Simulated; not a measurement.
## The puckered GeS monolayer between two gates

How does the puckered GeS monolayer take up charge from its gate?

Method: plane-wave DFT, PBE-D3(BJ), built-in PAW, in the first sound run; inputs show where later runs differ.

### 1. The structure

The cell holds 4 atoms: 2 Ge and 2 S. Cell: a = 4.470 Å, b = 3.670 Å, c = 35.840 Å, α = 90.0°, β = 90.0°, γ = 90.0°. Vacuum lies along c.

### 2. Relaxing the slab

The starting cell is a guess, so the in-plane lattice and the atoms are relaxed first, with the slab cut off from its images along the normal.

Input file input.yaml:

```yaml
crystal:
  lattice:
    - [4.47, 0.0, 0.0]
    - [0.0, 3.67, 0.0]
    - [0.0, 0.0, 35.8400000019]
  atoms:
    - { symbol: Ge, position: [0.06, 0.0, 0.4659598214] }
    - { symbol: S, position: [0.44, 0.5, 0.46875] }
    - { symbol: S, position: [0.94, 0.0, 0.53125] }
    - { symbol: Ge, position: [0.56, 0.5, 0.5340401786] }
  periodic: [true, true, false]
kpoints:
  mp_grid: { grid: [8, 8, 1] }
hamiltonian:
  xc: pbe
  dispersion: d3bj
scf:
  occupations: { method: fermi_dirac, width: 0.05 }
  convergence: { dr2_threshold: 1.0e-09 }
relax:
  f_tol: 0.004
  max_steps: 90
  cell: {}
output:
  write_potential: true
  write_density: true
  volumetric_format: npy
```

Run with:

```bash
$ dft run input.yaml --threads 4 --pin off --max-ram 8192MiB --backend cpu --events-out ev --progress --plain --runs-dir out
```

Numbers of over 12 decimals in the logs are rounded to 6 here.

What it wrote:

```text
Warning: relax.cell: scf.convergence.dr2_threshold = 1e-9 eV is looser than the 2.58475408558e-10 eV advised for a relaxation that steers and ends on the stress (1e-10 eV for each atom of the cell: 4, times the square of relax.cell.stress_2d_tol = 0.05 N/m over 12.4 Å (the atoms' height at the walk's start and 5 Å past either face), 4.019e-2 GPa, over a crystal's default 0.05). What an SCF threshold leaves in a stress goes as its square root, and in the free energy as the threshold itself, and one threshold admits the most on a small cell: [figures from the program's tests cut] Set scf.convergence.dr2_threshold to 2.58475408558e-10 eV or tighter. [rest of the remark cut]
Engine: dft, x86_64-unknown-linux-gnu
Pseudopotentials: kind: paw
Pseudopotential: Ge, paw, valence charge 14, recommended cutoff 420 eV (normal), Ge.paw
Pseudopotential: S, paw, valence charge 6, recommended cutoff 420 eV (normal), S.paw
Functional definition: PBE
  parameter kappa = 0.804
  parameter beta = 0.066725
  exchange = pbe_x(kappa = kappa, mu = beta*pi^2/3)
  correlation = pbe_c(beta = beta)
Crystal: 4 atoms, lattice volume = 587.952 Å³
Basis set: ecut = 420 eV, 11525 PW (Γ), exchange–correlation on 60×50×480 points (8 copies of the dense FFT grid, shifted against one another)
Bands: 24, of which v1, the nominal top of the filled ones, is band 20 counted from 1 (19 counted from 0)
Symmetry: 4 space group operations
Space group: Pmn21 (ITA 31), of the structure as read, at distance tolerance 8.4e-5 Å
k-points: 25 of 64 (time reversal used)
Non-local potential: Ge, projectors of the file, l = 0: 2, l = 1: 2, l = 2: 3, l = 3: 1
Non-local potential: S, projectors of the file, l = 0: 2, l = 1: 2, l = 2: 2
PAW form: soft (Blöchl's): semilocal exchange-correlation on the pseudo side does not see the compensation charge
PAW one-centre angular grid: Ge, 590 points (default); XC on 64 Gauss nodes
PAW one-centre angular grid: S, 110 points (default); XC on 64 Gauss nodes
Initial density: superposition of atomic densities (neutral atoms: chi_scale 0, normalization atom), corrected by the library's trained network
Initial wavefunctions: pseudopotential atomic-orbital guess
Functional: x = pbe(κ = 0.804, μ = 0.219515), c = pbe(β = 0.066725)
SCF iter   1: F=—  HF=-10395.873978 eV  |F-HF|=—  |Δ(HF+E_count)|=         —  Δρ=9.43e-4  dr2=8.65e-3  ethr=1.77e-3  ⟨swp⟩=9.6  Hψ=3343  notcnv=0
preconditioner: auto → Resta (q_TF=auto, 1.743 Å⁻¹)  ε∞=1.6  [insulator: Δε(μ)=1.526 eV  Ē_g=8.571 eV  σ=0.050 eV  W_gap=1.00  n_scr=46 (ndim 8)  ℏωp=6.8 eV  f_vac=0.811  D(μ)=0.00/eV (n_scr^D=0)  ε∞_Penn≈1.6  vacuum switching on, ρ_ref=5.3e-3 e/Å³]
SCF iter   2: F=—  HF=-10395.872814 eV  |F-HF|=—  |Δ(HF+E_count)|=   1.16e-3  Δρ=4.00e-4  dr2=1.17e-3  ethr=2.16e-5  ⟨swp⟩=3.3  Hψ=1656  notcnv=0
SCF iter   3: F=—  HF=-10395.873221 eV  |F-HF|=—  |Δ(HF+E_count)|=   4.08e-4  Δρ=1.53e-4  dr2=2.20e-4  ethr=2.93e-6  ⟨swp⟩=2.3  Hψ=1124  notcnv=0
SCF iter   4: F=—  HF=-10395.873247 eV  |F-HF|=—  |Δ(HF+E_count)|=   2.59e-5  Δρ=5.38e-5  dr2=3.04e-5  ethr=5.49e-7  ⟨swp⟩=3.1  Hψ=1265  notcnv=0
SCF iter   5: F=—  HF=-10395.873243 eV  |F-HF|=—  |Δ(HF+E_count)|=   4.57e-6  Δρ=1.48e-5  dr2=1.56e-6  ethr=7.59e-8  ⟨swp⟩=2.4  Hψ=870  notcnv=0
SCF iter   6: F=—  HF=-10395.873192 eV  |F-HF|=—  |Δ(HF+E_count)|=   5.12e-5  Δρ=6.49e-6  dr2=1.76e-7  ethr=3.91e-9  ⟨swp⟩=3.0  Hψ=1236  notcnv=0
SCF iter   7: F=—  HF=-10395.873192 eV  |F-HF|=—  |Δ(HF+E_count)|=   4.04e-7  Δρ=1.24e-6  dr2=1.46e-8  ethr=4.39e-10  ⟨swp⟩=2.8  Hψ=1208  notcnv=0
SCF iter   8: F=-10395.873192 eV  HF=-10395.873192 eV  |F-HF|=2.58e-9  |Δ(HF+E_count)|=   4.37e-8  Δρ=3.52e-7  dr2=7.95e-10  ethr=2.50e-12  ⟨swp⟩=9.5  Hψ=5109  notcnv=0
SCF 1 converged in 8 iterations: F = -10395.873192 eV  dr2 = 7.95e-10
  greatest PAW one-centre occupation: 0.998 electrons in one spin orbital (limit 2), on the Ge atom at site 0 (counted from 0), in its partial waves of l = 2
relax step   1: F+E_penalty+E_count = -10395.87319202 eV  Δ(F+E_penalty+E_count) = +0.000e0 eV  max|allowed force component| = 1.412e-1 eV/Å  Δτ_max = 0.0000 Å  P = -1.106 N/m  Ω = 587.952 Å³  fix = [c, alpha, beta]  reactions: c +0.000 N/m  (8 SCF iters, accepted)
Crystal: 4 atoms, lattice volume = 577.921 Å³
Basis set: ecut = 420 eV, 11309 PW (Γ), exchange–correlation on 60×50×480 points (8 copies of the dense FFT grid, shifted against one another)
Initial density: handed on by an earlier stage of this run
Initial wavefunctions: those handed on with the density
iter 1 solved again at ethr=1.04e-5 eV; its pass at ethr=3.10e-3 eV (dr2=4.18e-3 eV) is discarded
SCF iter   1: F=—  HF=-10395.896736 eV  |F-HF|=—  |Δ(HF+E_count)|=         —  Δρ=9.47e-4  dr2=4.30e-3  ethr=1.04e-5  ⟨swp⟩=2.5  Hψ=4295  notcnv=0
preconditioner: auto → Resta (q_TF=auto, 1.748 Å⁻¹)  ε∞=1.6  [insulator: Δε(μ)=1.552 eV  Ē_g=8.630 eV  σ=0.050 eV  W_gap=1.00  n_scr=46 (ndim 8)  ℏωp=6.9 eV  f_vac=0.811  D(μ)=0.00/eV (n_scr^D=0)  ε∞_Penn≈1.6  vacuum switching on, ρ_ref=5.4e-3 e/Å³]
SCF iter   2: F=—  HF=-10395.896143 eV  |F-HF|=—  |Δ(HF+E_count)|=   5.94e-4  Δρ=5.14e-4  dr2=8.59e-4  ethr=1.04e-5  ⟨swp⟩=2.0  Hψ=771  notcnv=0
SCF iter   3: F=—  HF=-10395.896161 eV  |F-HF|=—  |Δ(HF+E_count)|=   1.87e-5  Δρ=1.33e-4  dr2=1.40e-4  ethr=2.15e-6  ⟨swp⟩=2.5  Hψ=832  notcnv=0
SCF iter   4: F=—  HF=-10395.896149 eV  |F-HF|=—  |Δ(HF+E_count)|=   1.22e-5  Δρ=3.27e-5  dr2=4.60e-6  ethr=3.49e-7  ⟨swp⟩=2.9  Hψ=956  notcnv=0
SCF iter   5: F=—  HF=-10395.896169 eV  |F-HF|=—  |Δ(HF+E_count)|=   1.95e-5  Δρ=1.03e-5  dr2=7.27e-7  ethr=1.15e-8  ⟨swp⟩=3.0  Hψ=1204  notcnv=0
SCF iter   6: F=—  HF=-10395.896116 eV  |F-HF|=—  |Δ(HF+E_count)|=   5.23e-5  Δρ=3.20e-6  dr2=4.33e-8  ethr=1.82e-9  ⟨swp⟩=3.0  Hψ=1209  notcnv=0
SCF iter   7: F=—  HF=-10395.896116 eV  |F-HF|=—  |Δ(HF+E_count)|=   1.14e-7  Δρ=7.30e-7  dr2=2.43e-9  ethr=1.08e-10  ⟨swp⟩=3.1  Hψ=1245  notcnv=0
SCF iter   8: F=-10395.896116 eV  HF=-10395.896116 eV  |F-HF|=2.50e-9  |Δ(HF+E_count)|=   2.37e-8  Δρ=1.79e-7  dr2=1.51e-10  ethr=2.50e-12  ⟨swp⟩=10.8  Hψ=4316  notcnv=0
SCF 2 converged in 8 iterations: F = -10395.896116 eV  dr2 = 1.51e-10
  greatest PAW one-centre occupation: 0.998 electrons in one spin orbital (limit 2), on the Ge atom at site 3 (counted from 0), in its partial waves of l = 2
[...]
SCF iter   2: F=—  HF=-10395.904089 eV  |F-HF|=—  |Δ(HF+E_count)|=   1.90e-4  Δρ=3.21e-4  dr2=3.77e-4  ethr=4.17e-6  ⟨swp⟩=2.0  Hψ=764  notcnv=0
SCF iter   3: F=—  HF=-10395.904129 eV  |F-HF|=—  |Δ(HF+E_count)|=   4.02e-5  Δρ=7.51e-5  dr2=7.79e-5  ethr=9.43e-7  ⟨swp⟩=2.1  Hψ=856  notcnv=0
SCF iter   4: F=—  HF=-10395.904188 eV  |F-HF|=—  |Δ(HF+E_count)|=   5.90e-5  Δρ=2.54e-5  dr2=3.14e-6  ethr=1.95e-7  ⟨swp⟩=3.1  Hψ=988  notcnv=0
SCF iter   5: F=—  HF=-10395.904138 eV  |F-HF|=—  |Δ(HF+E_count)|=   5.05e-5  Δρ=7.24e-6  dr2=5.33e-7  ethr=7.85e-9  ⟨swp⟩=3.4  Hψ=1267  notcnv=0
SCF iter   6: F=—  HF=-10395.904138 eV  |F-HF|=—  |Δ(HF+E_count)|=   2.65e-8  Δρ=1.86e-6  dr2=2.14e-8  ethr=1.33e-9  ⟨swp⟩=2.8  Hψ=1179  notcnv=0
SCF iter   7: F=—  HF=-10395.904138 eV  |F-HF|=—  |Δ(HF+E_count)|=   4.08e-8  Δρ=6.33e-7  dr2=1.60e-9  ethr=5.34e-11  ⟨swp⟩=3.5  Hψ=1203  notcnv=0
SCF iter   8: F=-10395.904138 eV  HF=-10395.904138 eV  |F-HF|=7.22e-10  |Δ(HF+E_count)|=   1.14e-8  Δρ=1.28e-7  dr2=7.90e-11  ethr=2.50e-12  ⟨swp⟩=10.5  Hψ=4155  notcnv=0
SCF 3 converged in 8 iterations: F = -10395.904138 eV  dr2 = 7.90e-11
relax step   3: F+E_penalty+E_count = -10395.90413770 eV  Δ(F+E_penalty+E_count) = -8.021e-3 eV  max|allowed force component| = 3.564e-2 eV/Å  Δτ_max = 0.0260 Å  P = +0.122 N/m  Ω = 568.453 Å³  energy of the carried Pulay correction = +3.324e-4 eV  fix = [c, alpha, beta]  reactions: c +0.000 N/m  (8 SCF iters, accepted)
[...]
relax step   4: F+E_penalty+E_count = -10395.90455303 eV  Δ(F+E_penalty+E_count) = -4.153e-4 eV  max|allowed force component| = 2.876e-2 eV/Å  Δτ_max = 0.0103 Å  P = +0.005 N/m  Ω = 567.984 Å³  energy of the carried Pulay correction = +3.405e-4 eV  fix = [c, alpha, beta]  reactions: c +0.000 N/m  (7 SCF iters, accepted)
[...]
relax step   5: F+E_penalty+E_count = -10395.90544607 eV  Δ(F+E_penalty+E_count) = -8.930e-4 eV  max|allowed force component| = 1.029e-2 eV/Å  Δτ_max = 0.0073 Å  P = -0.017 N/m  Ω = 567.681 Å³  energy of the carried Pulay correction = +3.458e-4 eV  fix = [c, alpha, beta]  reactions: c +0.000 N/m  (6 SCF iters, accepted)
[...]
relax step   6: F+E_penalty+E_count = -10395.90571216 eV  Δ(F+E_penalty+E_count) = -2.661e-4 eV  max|allowed force component| = 5.411e-3 eV/Å  Δτ_max = 0.0093 Å  P = +0.031 N/m  Ω = 566.090 Å³  energy of the carried Pulay correction = +3.734e-4 eV  fix = [c, alpha, beta]  reactions: c +0.000 N/m  (7 SCF iters, accepted)
[...]
relax step   7: F+E_penalty+E_count = -10395.90580869 eV  Δ(F+E_penalty+E_count) = -9.653e-5 eV  max|allowed force component| = 3.470e-3 eV/Å  Δτ_max = 0.0020 Å  P = +0.011 N/m  Ω = 565.976 Å³  energy of the carried Pulay correction = +3.754e-4 eV  fix = [c, alpha, beta]  reactions: c +0.000 N/m  (6 SCF iters, accepted)
Initial wavefunctions: pseudopotential atomic-orbital guess (no wavefunctions were taken with the density)
iter 1 solved again at ethr=3.69e-7 eV; its pass at ethr=3.10e-3 eV (dr2=1.48e-4 eV) is discarded
SCF iter   1: F=—  HF=-10395.902601 eV  |F-HF|=—  |Δ(HF+E_count)|=         —  Δρ=6.84e-5  dr2=7.11e-7  ethr=3.69e-7  ⟨swp⟩=4.9  Hψ=5673  notcnv=0
preconditioner: auto → Resta (q_TF=auto, 1.754 Å⁻¹)  ε∞=1.6  [insulator: Δε(μ)=1.592 eV  Ē_g=8.666 eV  σ=0.050 eV  W_gap=1.00  n_scr=52 (ndim 8)  ℏωp=7.0 eV  f_vac=0.812  D(μ)=0.00/eV (n_scr^D=0)  ε∞_Penn≈1.6  vacuum switching on, ρ_ref=5.4e-3 e/Å³]
SCF iter   2: F=—  HF=-10395.904340 eV  |F-HF|=—  |Δ(HF+E_count)|=   1.74e-3  Δρ=3.45e-5  dr2=2.26e-7  ethr=1.78e-9  ⟨swp⟩=4.0  Hψ=1476  notcnv=0
SCF iter   3: F=—  HF=-10395.905319 eV  |F-HF|=—  |Δ(HF+E_count)|=   9.79e-4  Δρ=7.10e-6  dr2=3.66e-8  ethr=5.66e-10  ⟨swp⟩=3.1  Hψ=982  notcnv=0
SCF iter   4: F=—  HF=-10395.905421 eV  |F-HF|=—  |Δ(HF+E_count)|=   1.01e-4  Δρ=1.07e-6  dr2=2.44e-9  ethr=9.14e-11  ⟨swp⟩=4.2  Hψ=1449  notcnv=0
SCF iter   5: F=-10395.905427 eV  HF=-10395.905427 eV  |F-HF|=1.11e-7  |Δ(HF+E_count)|=   6.28e-6  Δρ=1.45e-7  dr2=1.77e-10  ethr=2.50e-12  ⟨swp⟩=14.6  Hψ=4730  notcnv=0
SCF 8 converged in 5 iterations: F = -10395.905427 eV  dr2 = 1.77e-10
relax step   8: F+E_penalty+E_count = -10395.90542695 eV  Δ(F+E_penalty+E_count) = +3.817e-4 eV  max|allowed force component| = 3.493e-3 eV/Å  Δτ_max = 0.0000 Å  P = +0.011 N/m  Ω = 565.976 Å³  fix = [c, alpha, beta]  reactions: c +0.000 N/m  stress off target by 1.68e-2 N/m on what of the cell is left free  SCF on the basis re-selected at this cell (its energy is not comparable with the rows above)  (5 SCF iters)
basis re-selected at this cell: Δ(F+E_penalty+E_count) = +3.817e-4 eV, ΔP = +0.001 N/m vs the last step (what re-selecting the basis moved, of the pressure what is left beyond the Pulay correction that the steps carried, after the strain that the cell walked since its last selection, with what the two solves' SCF thresholds leave and, on support functions, any second-order correction that the steps lacked; it is no m [...]
WARN: The input density's exchange-correlation potential varies sharply where the density is thin. Do not read a vacuum level from v_tot or v_xc, or from such a field of the output density. On a cell that repeats whose density bears no net charge and no dipole along the vacuum's axis use v_es (v_loc + v_h of the components); under efield.dipole_correction with no amplitude use v_es + v_field, which holds any external [...]
SCF converged after 5 iterations
Free energy (F): -10395.905427 eV
Harris-Foulkes:  -10395.905427 eV  (|F-HF|=1.11e-7)
Internal energy: -10395.905427 eV  (E = F + TS)
E sigma→0 (E₀):  -10395.905427 eV
Entropy (-TS):   -0.000000 eV (-0.000 meV/atom)
Fermi energy:    -4.077234 eV
--- Per-component energies (eV) ---
  E_band       = -789.001998
  E_kinetic    = 431.093934
  E_local      = -73595.955764  (includes V_loc(G=0)·N_el)
  E_nonlocal   = 885.474325
  E_hartree    = 36204.538455
  E_xc         = -343.928158
  E_vxc        = -301.556496  (∫ρ·V_xc dr)
  E_paw        = -5230.252515  (= ΣΔE_a)
  E_vpaw       = -617.136851  (= ΣTr[D̂ρ^β])
  E_aug_tail   = 0.000596  (compensation charges beyond the density's cutoff)
  E_ewald      = 31254.005133
  E_disp       = -0.881434  (pairwise vdW)
  E_smearing   = -0.000000  (= −TS)
  E_closure    = 0.000000  (closes the sum)
  Σ components = -10395.905427   (vs F -10395.905427, Δ=0.00e0)
--- Forces (eV/Å), atoms counted from 1 ---
  atom   1  Ge     0.00138759    -0.00000000    -0.00302412
  atom   2  S     -0.00138779     0.00000000    -0.00349331
  atom   3  S     -0.00138779     0.00000000     0.00349331
  atom   4  Ge     0.00138759    -0.00000000     0.00302412
  max |Σ_I F_I| component: 4.00e-7 eV/Å
--- 2D stress c σ (N/m, compression-positive) ---
        0.005821      -0.000000       0.000000
       -0.000000       0.016800       0.000000
        0.000000       0.000000       0.000000
  P = ½ c Tr σ = 0.0113 N/m
--- Band table (eV; the first three rows and the last of 25) ---
  k-point 0: bands = [... 16 lower, -7.9808, -6.5980, -6.5377, -5.0045, -3.2015, -1.9760, -1.2692, -0.5674]
  k-point 1: bands = [... 16 lower, -8.0659, -6.8150, -6.2592, -5.0921, -3.0750, -1.5804, -1.3918, -0.8055]
  k-point 2: bands = [... 16 lower, -7.8533, -6.8879, -5.9232, -5.3877, -2.6840, -2.6543, -1.4803, -1.1827]
  k-point 24: bands = [... 16 lower, -8.6018, -8.6018, -6.2917, -6.2917, -1.3132, -1.3132, 0.0128, 0.0128]
  the weakly bound empty levels are not read free of the cell's end (no_gap_told)
--- Relaxed structure (7 steps of the walk, 7 accepted, 1 SCFs on fresh bases) ---
  F+E_penalty+E_count = -10395.90542695 eV   max|allowed force component| = 3.493e-3 eV/Å   (the final SCF, on the basis selected at the relaxed cell)
  cell:  # Å, volume = 565.9758 Å³
    - [4.284296, 0.0, 0.0]
    - [0.0, 3.685958, 0.0]
    - [0.0, 0.0, 35.8400000019]
  atoms:
    - { symbol: Ge, position: [0.057842, 0, 0.464334] }
    - { symbol: S, position: [0.442158, 0.500000, 0.469934] }
    - { symbol: S, position: [0.942158, 0, 0.530066] }
    - { symbol: Ge, position: [0.557842, 0.500000, 0.535666] }
```

Wall time 2.7 min (4 threads of Intel Xeon at 2.50GHz (Skylake/Cascade Lake), shared host); peak memory 0.94 GiB.

Relaxation path:

```
step  energy less that of the first step (eV)  largest force component (eV/Å)  volume (Å³)
   1                                   0.0000                          0.1412       587.95
   2                                  -0.0229                          0.0981       577.92
   3                                  -0.0309                          0.0356       568.45
   4                                  -0.0314                          0.0288       567.98
   5                                  -0.0323                          0.0103       567.68
   6                                  -0.0325                          0.0054       566.09
   7                                  -0.0326                          0.0035       565.98
  8*                                  -0.0322                          0.0035       565.98
```

Relaxation steps marked * repeat the geometry before them on a plane-wave basis chosen anew for their cell, so energy and pressure can jump there.

The run keeps the 4 symmetry operations that it works with, so distortions that break them were not tested.

```
cell as run  before  after  change
      a (Å)   4.470  4.284  -4.2 %
      b (Å)   3.670  3.686  +0.4 %
```

The atoms that moved most (Å, along periodic axes as changes of fractional coordinates times the final cell, across vacuum about the mean position):

```
atom      dx     dy      dz  length
 Ge1  -0.009  0.000  -0.058   0.059
 Ge4  -0.009  0.000   0.058   0.059
  S2   0.009  0.000   0.042   0.043
  S3   0.009  0.000  -0.042   0.043
```

Final coordinates:

```xyz
4
Lattice="4.2843 0.0000 0.0000 0.0000 3.6860 0.0000 0.0000 0.0000 35.8400" Properties=species:S:1:pos:R:3
Ge    0.2478    0.0000   16.6417
S     1.8943    1.8430   16.8424
S     4.0365    0.0000   18.9976
Ge    2.3900    1.8430   19.1983
```

The lattice constant a goes from 4.470 to 4.284 Å.

(Continued in part 2 of 4.)

[Logs are printed without paths, hosts, clocks, repeated set-up lines and the standing remarks that a program may print on its own settings, such as how far it seeks lower states.]

[Hosts, paths, dates, database ids (printed as entryN), source tags and the programs' standing remarks are cut or masked in the printed files.]

[Maps of the electrostatic potential energy from the program leave out the sawtooth potential of an applied field or a dipole correction, so their vacuum need not be flat; planar profiles and work functions include it.]
